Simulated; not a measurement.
# ZrPbO3 (model cell, started as cubic perovskite with Zr in the octahedra): a soft mode frozen in

Which phase does ZrPbO3 (model cell, started as cubic perovskite with Zr in the octahedra) fall into along its unstable mode, and how much energy does it gain?

Main program and level: unnamed code; DFT LDA, scalar-relativistic, plane waves, PAW; PAW set soft_1.

Most raw output is cut from this account.

## Step 1: Starting point

Symmetry: Pm-3m, No. 221, cubic system. The conventional cell has a = 4.108 Å, b = 4.108 Å, c = 4.108 Å, α = 90.00°, β = 90.00°, γ = 90.00°. Pb has 12 O at 2.91 Å nearest. Zr has 6 O at 2.05 Å nearest. Nearest to O lie 2 Zr at 2.05 Å. Farther neighbours and most contacts between anions are not listed.

## Step 2: Phonons on a q mesh

The cell comes from relaxations at this level that are not shown. Stability and thermal properties need the whole zone. Linear response on a 4×4×4 q mesh gives force constants as far as a supercell of that size would, and the tensors from the zone-centre run are typed in so that the long-range dipole term is interpolated apart.

Input file input.yaml:

```yaml
crystal:
  lattice:
    - [4.108431557, 0.0, 0.0]
    - [0.0, 4.108431557, 0.0]
    - [0.0, 0.0, 4.108431557]
  atoms:
    - { symbol: Pb, position: [0.0, 0.0, 0.0] }
    - { symbol: Zr, position: [0.5, 0.5, 0.5] }
    - { symbol: O, position: [0.5, 0.5, 0.0] }
    - { symbol: O, position: [0.5, 0.0, 0.5] }
    - { symbol: O, position: [0.0, 0.5, 0.5] }
kpoints:
  mp_grid: { grid: [12, 12, 12] }
hamiltonian:
  xc: lda
  pseudopotentials: { kind: paw, paw: { folder: soft_1 }, xc_functional: pbe }
scf:
  occupations: { method: fixed }
output:
  eigenvalues: true
phonons:
  method: dfpt
  qmesh: [4, 4, 4]
  temperatures: { t_max: 1000, t_step: 50 }
  qpath:
    path:
      - [[0.0, 0.0, 0.0], [0.0, 0.5, 0.0], [0.5, 0.5, 0.0], [0.0, 0.0, 0.0], [0.5, 0.5, 0.5], [0.0, 0.5, 0.0]]
      - [[0.5, 0.5, 0.5], [0.5, 0.5, 0.0]]
    npoints: 10
  non_analytic_term:
    high_frequency_dielectric_tensor: [[6.9289, 0.0, 0.0], [0.0, 6.9289, 0.0], [0.0, 0.0, 6.9289]]
    born_effective_charges:
      - { species: Pb, tensor: [[3.9224, 0.0, 0.0], [0.0, 3.9224, 0.0], [0.0, 0.0, 3.9224]] }
      - { species: Zr, tensor: [[5.9156, 0.0, 0.0], [0.0, 5.9156, 0.0], [0.0, 0.0, 5.9156]] }
      - { species: O, tensor: [[-2.4858, 0.0, 0.0], [0.0, -2.4858, 0.0], [0.0, 0.0, -4.8664]] }
      - { species: O, tensor: [[-2.4858, 0.0, 0.0], [0.0, -4.8664, 0.0], [0.0, 0.0, -2.4858]] }
      - { species: O, tensor: [[-4.8664, 0.0, 0.0], [0.0, -2.4858, 0.0], [0.0, 0.0, -2.4858]] }
    source: "zone-centre run at this cell"
```

The run is started by

```bash
$ dft run input.yaml --threads 4 --pin off --max-ram 16384MiB --backend cpu --events-out ev --progress --plain --runs-dir out
```

The job ended after 40 min (4 threads of Arm Neoverse V1, shared host; peak memory 6.9 GiB; 2.6 h of CPU time).

Numbers from this step:

| Item | Value |
| --- | --- |
| gap on the k-mesh | 2.365 eV |
| volume per atom | 13.87 Å³ |
| sum-rule residual before enforcement | 9.93e-6 eV/Å² |
| lowest frequency on the path | -193.0 cm⁻¹ |
| point group | m-3m |
| highest frequency on the path or at a solved wavevector | 857.7 cm⁻¹ |
| highest optical mode at the zone centre (no LO-TO term) | 575.3 cm⁻¹ |
| lowest optical zone-centre mode | -143.3 cm⁻¹ |
| lowest mode on the q mesh (acoustic modes at Γ apart) | -193.0 cm⁻¹ |

Frequencies (cm⁻¹) solved at each irreducible wavevector; negative means imaginary. Frequencies by wavevector, by row:

| q in reciprocal lattice units | star | mode 1 | mode 2 | mode 3 | mode 4 | mode 13 | mode 14 | mode 15 |
| --- | --- | --- | --- | --- | --- | --- | --- | --- |
| 0 0 0 | 1 | -143.3 | -143.3 | -143.3 | 0 | 575.3 | 575.3 | 575.3 |
| 0 0 0.25 | 6 | -104.6 | -104.6 | 28.4 | 28.4 | 573.4 | 573.4 | 747.4 |
| 0 0 -0.5 | 3 | -58.6 | -58.6 | 35 | 35 | 571 | 571 | 773 |
| 0 0.25 0.25 | 12 | -133.3 | -79.9 | -68.1 | 18 | 571.1 | 609.6 | 777.9 |
| 0 0.25 -0.5 | 12 | -134 | -70.4 | -68.2 | -41.5 | 568.4 | 615.4 | 801.4 |
| 0 -0.5 -0.5 | 3 | -187.3 | -99.5 | -99.5 | -17.9 | 565.5 | 629.8 | 827.5 |
| 0.25 0.25 0.25 | 8 | -121.7 | -115.8 | -115.8 | -11.9 | 605.5 | 605.5 | 803.9 |
| 0.25 0.25 -0.5 | 12 | -143.2 | -119.6 | -93.4 | -55.8 | 601.4 | 616 | 823.7 |
| 0.25 -0.5 -0.5 | 6 | -190.1 | -135.1 | -135.1 | -40.7 | 603.1 | 624.7 | 843.5 |
| -0.5 -0.5 -0.5 | 1 | -193 | -193 | -193 | -55.1 | 619.6 | 619.6 | 857.7 |

Interpolated from a 4×4×4 q mesh, with the LO-TO term (at Γ the limit along the path; where Γ stands inside the path, tables give the limit on arrival). Phonon branches along the path, in cm⁻¹:

| point | branch 1 | branch 2 | branch 3 | branch 4 | branch 12 | branch 13 | branch 14 | branch 15 |
| --- | --- | --- | --- | --- | --- | --- | --- | --- |
| Γ | -143 | -143 | 0 | 0 | 320 | 575 | 575 | 708 |
| halfway | -105 | -105 | 28 | 28 | 348 | 573 | 573 | 747 |
| X | -59 | -59 | 35 | 35 | 382 | 571 | 571 | 773 |
| halfway | -134 | -70 | -68 | -42 | 368 | 568 | 615 | 801 |
| M | -187 | -100 | -100 | -18 | 353 | 566 | 630 | 828 |
| halfway | -133 | -80 | -68 | 18 | 348 | 571 | 610 | 778 |
| Γ | -143 | -143 | 0 | 0 | 320 | 575 | 575 | 708 |
| halfway | -122 | -116 | -116 | -12 | 339 | 606 | 606 | 804 |
| R | -193 | -193 | -193 | -55 | 303 | 620 | 620 | 858 |
| halfway | -143 | -120 | -93 | -56 | 350 | 601 | 616 | 824 |
| X | -59 | -59 | 35 | 35 | 382 | 571 | 571 | 773 |
| jump to R | -193 | -193 | -193 | -55 | 303 | 620 | 620 | 858 |
| halfway | -190 | -135 | -135 | -41 | 328 | 603 | 625 | 844 |
| M | -187 | -100 | -100 | -18 | 353 | 566 | 630 | 828 |

Symmetry leaves 10 wavevectors to solve. The lowest mode among them, the acoustic zeros apart, lies at q = (-0.5, -0.5, -0.5) and is imaginary, 193.0i cm⁻¹, so the energy falls along it.

## Step 3: The mode frozen in, largest atomic shift 0 Å

The mode followed lies at q = (-0.5, -0.5, -0.5) with frequency 193.0i cm⁻¹ and is 3-fold degenerate, the softest among the wavevectors solved. At small amplitude the distorted cell has space group no. 167 by a symmetry search on the positions. The undistorted cell that holds it gives the zero of energy on the same k mesh.

System of this step: ZrPbO3 (model cell, started as cubic perovskite with Zr in the octahedra). The structure is cubic, space group Pm-3m (No. 221). Conventional cell: a = 4.108 Å, b = 4.108 Å, c = 4.108 Å, α = 90.00°, β = 90.00°, γ = 90.00°. Nearest to Pb lie 12 O at 2.91 Å. Nearest to Zr lie 6 O at 2.05 Å. Nearest to O lie 2 Zr at 2.05 Å. Farther neighbours and most contacts between anions are not listed.

Input file input.yaml:

```yaml
crystal:
  lattice:
    - [4.108431557, 4.108431557, 0.0]
    - [4.108431557, 0.0, 4.108431557]
    - [4.108431557, 0.0, -4.108431557]
  atoms:
    - { symbol: Pb, position: [0.0, 0.0, 0.0] }
    - { symbol: Pb, position: [0.0, 0.5, 0.5] }
    - { symbol: Zr, position: [0.5, 0.25, 0.75] }
    - { symbol: Zr, position: [0.5, 0.75, 0.25] }
    - { symbol: O, position: [0.5, 0.0, 0.0] }
    - { symbol: O, position: [0.5, 0.5, 0.5] }
    - { symbol: O, position: [0.0, 0.5, 0.0] }
    - { symbol: O, position: [0.0, 0.0, 0.5] }
    - { symbol: O, position: [0.5, 0.0, 0.5] }
    - { symbol: O, position: [0.5, 0.5, 0.0] }
kpoints:
  mp_grid: { grid: [8, 8, 8] }
hamiltonian:
  xc: lda
  pseudopotentials: { kind: paw, paw: { folder: soft_1 }, xc_functional: pbe }
scf:
  occupations: { method: gaussian, width: 0.02 }
output:
  forces: true
  stress: true
  eigenvalues: true
```

The job ended after 3.5 s (4 threads; peak memory 0.55 GiB; 13 s of CPU time).

This step gave:

* pressure: -0.002793 GPa
* energy from the undistorted cell: 0 meV/atom

At this level the gap is 2.37 eV on the k-mesh of the self-consistent run, which can miss the band edges.

## Step 4: The mode frozen in, largest atomic shift 0.32 Å

The atoms are moved along the unstable eigenvector, the largest shift by 0.32 Å, with the cell fixed.

input.yaml, the sections that differ from step 3:

```yaml
crystal:
  lattice:
    - [4.108431557, 4.108431557, 0.0]
    - [4.108431557, 0.0, 4.108431557]
    - [4.108431557, 0.0, -4.108431557]
  atoms:
    - { symbol: Pb, position: [0.0, 0.0, 0.0] }
    - { symbol: Pb, position: [0.0, 0.5, 0.5] }
    - { symbol: Zr, position: [0.5, 0.25, 0.75] }
    - { symbol: Zr, position: [0.5, 0.75, 0.25] }
    - { symbol: O, position: [0.5550755603, 0.0, 0.0] }
    - { symbol: O, position: [0.4449244397, 0.5, 0.5] }
    - { symbol: O, position: [0.0, 0.4449244397, 0.0] }
    - { symbol: O, position: [0.0, 0.0550755603, 0.5] }
    - { symbol: O, position: [0.5550755603, -0.0550755603, 0.5] }
    - { symbol: O, position: [0.4449244397, 0.5550755603, 0.0] }
# kpoints, hamiltonian, scf, output: as in step 3
```

Wall time 7.6 s (4 threads); peak memory 0.69 GiB; 29 s of CPU time.

This step gave:

```yaml
pressure: -2.345 GPa
gap_on_the_k_mesh: 2.664 eV
energy_from_the_undistorted_cell: -42.80 meV/atom
```

The energy, extrapolated to zero smearing, is -42.80 meV/atom against the undistorted cell.

The run ends at a pressure of -2.34 GPa, with forces up to 0.21 eV/Å.

## Step 5: Energy along the mode, all amplitudes (two of the runs are shown above)

An imaginary frequency means negative curvature, so the energy should fall and then rise again as anharmonic terms take over.

This step gave:

```yaml
depth_at_the_lowest_point_sampled: 42.80 meV/atom
largest_atomic_shift_at_that_point: 0.32 Å
```

Table of energy from the parent by largest atomic shift:

| largest atomic shift (Å) | energy from the parent (meV/atom) |
| --- | --- |
| 0.000 | 0 |
| 0.040 | -1.04 |
| 0.080 | -4.10 |
| 0.140 | -11.9 |
| 0.220 | -26.1 |
| 0.320 | -42.8 |
| 0.450 | -42.4 |
| 0.600 | 32.4 |

Displacement at unit largest shift by atom:

| atom | x (Å) | y (Å) | z (Å) | size |
| --- | --- | --- | --- | --- |
| Pb1 | 0.000 | 0.000 | 0.000 | 0.000 |
| Pb2 | 0.000 | 0.000 | 0.000 | 0.000 |
| Zr3 | 0.000 | 0.000 | 0.000 | 0.000 |
| Zr4 | 0.000 | 0.000 | 0.000 | 0.000 |
| O5 | 0.707 | 0.707 | 0.000 | 1.000 |
| O6 | -0.707 | -0.707 | 0.000 | 1.000 |
| O7 | -0.707 | 0.000 | -0.707 | 1.000 |
| O8 | 0.707 | 0.000 | 0.707 | 1.000 |
| O9 | 0.000 | 0.707 | -0.707 | 1.000 |
| O10 | 0.000 | -0.707 | 0.707 | 1.000 |

The lowest of the steps tried is at 0.32 Å, 42.8 meV/atom below the parent; the bottom of the well need not coincide with a step.

## Step 6: Relaxing from the distorted cell

Starting from the lowest point found, all atoms and the cell are let go, so that strain and other modes of the same symmetry can join in.

Edit input.yaml of step 4 so:

```diff
@@ -22,3 +22,3 @@
 scf:
-  occupations: { method: gaussian, width: 0.02 }
+  occupations: { method: fixed }
 output:
@@ -27 +27,10 @@
   eigenvalues: true
+  write_density: true
+  write_potential: true
+  elf: true
+  volumetric_format: npy
+relax:
+  adjacent_minimum: "off"
+  f_tol: 0.002
+  max_steps: 120
+  cell: { stress_tol: 0.03 }
```

The job ended after 71 s (4 threads; peak memory 0.73 GiB; 4.6 min of CPU time).

Step by step:

| step | energy less that of the first step (eV) | largest force component (eV/Å) | pressure (GPa) | volume (Å³) |
| --- | --- | --- | --- | --- |
| 1 | 0.0000 | 0.1468 | -2.34 | 138.69 |
| 2 | -0.0720 | 0.0717 | 1.91 | 134.86 |
| 3 | -0.0814 | 0.0308 | 1.16 | 135.45 |
| 4 | -0.0841 | 0.0046 | -0.07 | 136.16 |
| 5 | -0.0842 | 0.0000 | 0.00 | 136.13 |
| 6* | -0.0779 | 0.0000 | -0.08 | 136.13 |
| 7 | -0.0781 | 0.0001 | 0.00 | 136.07 |
| 8* | -0.0779 | 0.0001 | 0.00 | 136.07 |

Relaxation steps marked * repeat the geometry before them on a plane-wave basis chosen anew for their cell, so energy and pressure can jump there.

The run keeps the 12 symmetry operations that it works with, so distortions that break them were not tested.

| conventional cell, symmetrised | before | after | change |
| --- | --- | --- | --- |
| a (Å) | 5.810 | 5.800 | -0.2 % |
| b (Å) | 5.810 | 5.800 | -0.2 % |
| c (Å) | 14.232 | 14.013 | -1.5 % |
| volume (Å³/atom) | 13.87 | 13.61 | -1.9 % |

The atoms that moved most (Å, as changes of fractional coordinates times the final cell):

| atom | dx | dy | dz | length |
| --- | --- | --- | --- | --- |
| O5 | 0.056 | 0.056 | 0.000 | 0.080 |
| O8 | 0.056 | 0.000 | 0.056 | 0.080 |
| O9 | 0.000 | 0.056 | -0.056 | 0.080 |
| O10 | 0.000 | -0.056 | 0.056 | 0.080 |
| O7 | -0.056 | 0.000 | -0.056 | 0.080 |
| O6 | -0.056 | -0.056 | 0.000 | 0.080 |

This step gave:

| Quantity | Value |
| --- | --- |
| pressure | -0.002192 GPa |
| gap on the k-mesh | 2.695 eV |
| volume per atom | 13.61 Å³ |

Valence density in the ac plane of the conventional cell at fractional y = 0.000, with atoms of Pb and Zr and O within 0.2 Å of it. It is the smooth field of the valence electrons, not physical close to the nuclei.

Ten even steps from '_' (0.1 e/Å³) to '@' (6.5 e/Å³), each cell a mean:
```
++==..______________________::++
..__________________..--::..__..
____________________..::..______
________________________________
::..________....____________..::
@@**::____::##@@--________..==%%
%%++..____..++**::__________--**
..____________________________..
________________________________
____________________..--::______
::..________________..::::__..::
**++..______________________--**
++==..______________________::++
..____..--::__________________..
______..::..____________________
________________________________
::..____________....________..::
@@**::________..**@@==..__..==%%
%%++..________..++**--______--**
..____________________________..
________________________________
______..--::..__________________
::..__..::..__________________::
**++..______________________--**
```
Columns run along a (5.8 Å), rows up along c (14.0 Å), edges of the conventional cell, whose origin can differ from the input's. Atoms in or near the plane, at fractional coordinates: Pb at (0.00, 0.75), Pb at (0.00, 0.25), Zr at (0.00, 0.50), Zr at (0.00, 0.00), O at (0.43, 0.75), O at (0.57, 0.25).

Electrostatic potential energy in the ac plane of the conventional cell at fractional y = 0.000, with atoms of Pb and Zr and O within 0.2 Å of it. With pseudopotentials it is smooth inside the atoms' cores, unlike the true potential.

Values in eV, 24 rows by 16 columns, each cell a mean:
```
-39 -34 -12   7  13  15  15  15  15  15  14  12  10  -1 -26 -38
-10  -2   7  12  15  15  14  14  14  13   1 -13  -7   7   2  -7
 11  12  14  15  15  15  14  13  13  13   6  -6   1  13  13  12
  9  11  13  15  15  15  14  14  14  14  15  15  15  14  12  10
-21 -14   2  11  14  13   6   5  11  15  15  15  13   7  -7 -19
-26 -30 -18   6  12  -6 -28 -30 -12  12  15  14  10  -6 -29 -28
-28 -29 -14   7  13   0 -20 -23  -5  13  15  14  10  -3 -26 -29
-11  -4   7  12  15  15  12  11  14  15  15  15  14  10   1  -9
 11  12  14  15  15  15  14  13  13  14  14  13  14  14  13  12
  9  11  13  15  15  15  14  13  14  13   1 -14  -6  11  12  10
-22 -12   3  11  14  15  15  14  14  14   6  -6  -1   6  -5 -19
-40 -38 -17   6  13  15  15  15  15  15  15  14  10  -4 -31 -40
-39 -34 -12   7  11  13  15  15  15  15  15  14  11  -1 -26 -38
-10  -2   7   1 -14  -8  10  14  14  14  15  15  14  10   2  -7
 11  12  14   8  -5  -1  12  14  13  14  15  15  15  15  13  12
  9  11  13  14  15  15  15  14  13  14  15  15  15  14  12  10
-21 -14   2  11  14  15  15  14   7   4  11  15  13   7  -7 -19
-26 -30 -18   6  13  15  15   1 -25 -32 -18   8  10  -6 -29 -28
-28 -29 -14   7  13  15  15   6 -18 -24 -10  11  11  -2 -26 -29
-11  -4   7  12  15  15  15  14  12  11  14  15  14  10   1  -9
 11  12  14  14  13  13  14  14  13  14  15  15  15  15  13  12
  9  11  12   3 -14  -8  10  14  13  14  15  15  15  14  12  10
-22 -12   3   4  -6  -1  12  14  14  14  15  15  13   7  -5 -19
-40 -38 -16   6  13  15  15  15  15  15  15  14  10  -4 -31 -40
```
Columns run along a (5.8 Å; values clipped at the 3rd and 97th percentile), rows up along c (14.0 Å), edges of the conventional cell, whose origin can differ from the input's. Atoms in or near the plane, at fractional coordinates: Pb at (0.00, 0.75), Pb at (0.00, 0.25), Zr at (0.00, 0.50), Zr at (0.00, 0.00), O at (0.43, 0.75), O at (0.57, 0.25).

ELF in the ac plane of the conventional cell at fractional y = 0.000, with atoms of Pb and Zr and O within 0.2 Å of it. It is the smooth field of the valence electrons, not physical close to the nuclei.

Ten even steps from '_' (0.04) to '@' (0.80), each cell a mean:
```
##%%++..__________::++**++--##%%
==::..::::..____::**@@@@@@**----
____..::..______..++%%@@@@##::__
::..________....__..--++==::....
==++--..::**%%%%**--____..--====
__::==::++@@####@@%%::__::++==__
..--==::==@@@@%%@@##::__::====..
====::__..==****==..____..::--==
..________________::++##**--....
____..::::..____..**@@@@@@%%--__
##++::..::______..++%%@@@@++--**
++%%**..__________..--==----%%##
##%%++--****==..__________::##%%
==--==@@@@@@%%--______..::....--
__..++@@@@@@##--______..::..____
::....--++==::__....________....
====--..____..++%%%%##==..::====
__::++==__..++@@%%##@@##::----__
..--++--____++@@@@%%@@##::--==::
====::..____..--****++::__..--==
....::++##**--..______________..
__..**@@@@@@%%--______..::::____
##==--%%@@@@##--______......--**
++%%++::====::____________--%%##
```
Columns run along a (5.8 Å), rows up along c (14.0 Å), edges of the conventional cell, whose origin can differ from the input's. Atoms in or near the plane, at fractional coordinates: Pb at (0.00, 0.75), Pb at (0.00, 0.25), Zr at (0.00, 0.50), Zr at (0.00, 0.00), O at (0.43, 0.75), O at (0.57, 0.25).

The distorted start has space group R-3c; the relaxation ends in R-3c.

## Step 7: The new phase in its own primitive cell

The relaxed structure is symmetrised, reduced to its primitive cell and relaxed tightly, as its phonons need.

Input file input.yaml:

```yaml
crystal:
  lattice:
    - [2.8998730536, 1.6742424881, 4.6709769315]
    - [-2.8998730536, 1.6742424881, 4.6709769315]
    - [0.0, -3.3484849763, 4.6709769315]
  atoms:
    - { symbol: Pb, position: [0.75, 0.75, 0.75] }
    - { symbol: Pb, position: [0.25, 0.25, 0.25] }
    - { symbol: Zr, position: [0.5, 0.5, 0.5] }
    - { symbol: Zr, position: [0.0, 0.0, 0.0] }
    - { symbol: O, position: [0.3187898601, 0.75, 0.1812101399] }
    - { symbol: O, position: [0.6812101399, 0.25, 0.8187898601] }
    - { symbol: O, position: [0.1812101399, 0.3187898601, 0.75] }
    - { symbol: O, position: [0.8187898601, 0.6812101399, 0.25] }
    - { symbol: O, position: [0.25, 0.8187898601, 0.6812101399] }
    - { symbol: O, position: [0.75, 0.1812101399, 0.3187898601] }
kpoints:
  mp_grid: { grid: [6, 6, 6] }
hamiltonian:
  xc: lda
  pseudopotentials: { kind: paw, paw: { folder: soft_1 }, xc_functional: pbe }
scf:
  occupations: { method: fixed }
output:
  forces: true
  stress: true
  eigenvalues: true
relax:
  adjacent_minimum: "off"
  f_tol: 0.001
  max_steps: 60
  cell: { stress_tol: 0.01 }
```

It took 8.7 s on 4 threads; peak memory 0.57 GiB; 33 s of CPU time.

Little changed from the start: no atom moved by 0.005 Å and no cell edge by 0.1 %.

Numbers from this step:

```
pressure           : -0.002158 GPa
direct gap on mesh : 2.695 eV
```

The largest force component left is 0.12 meV/Å and the pressure is -0.002 GPa, within the tolerances set. The cell now holds 13.61 Å³/atom.

## Step 8: Outcome

```yaml
unstable_mode_of_the_parent: q = (-0.5, -0.5, -0.5), 193i cm⁻¹
depth_at_the_lowest_point_sampled: 42.8 meV/atom
largest_atomic_shift_at_that_point: 0.32 Å
space_group_reached_within_0p01_a: R-3c
energy_gained_over_the_parent_first_relaxation_on_the_mesh_of_the_frozen_mode: 50.6 meV/atom
volume_per_atom_phase_reached: 13.6 Å³
gap_on_the_k_mesh_phase_reached: 2.69 eV
```

**Reading.** Along this mode the structure falls into R-3c, 50.6 meV/atom below the parent. At the parent's cell the well is 42.80 meV/atom deep on the steps tried, with its lowest point at a shift of 0.32 Å. Relaxing atoms and cell changes the gain by +7.79 meV/atom against the lowest step (energies at zero smearing). The modes of the phase reached were not computed on this path. Of the 4 patterns followed to their end from this parent, this one ends 3.72 meV/atom above the lowest, Imma. Each path keeps the symmetry of its pattern, so a lower phase may lie along a pattern not tried. Spin-orbit coupling is left out, which can matter for the heavy elements here. The PAW files were made for PBE and serve the other functionals too. The starting cell was built on a prototype and not taken from a measurement, so the phase need not exist.

[Logs are printed without paths, hosts, clocks, repeated set-up lines and the standing remarks that a program may print on its own settings, such as how far it seeks lower states.]

[Hosts, paths, dates, database ids (printed as entryN), source tags and the programs' standing remarks are cut or masked in the printed files.]
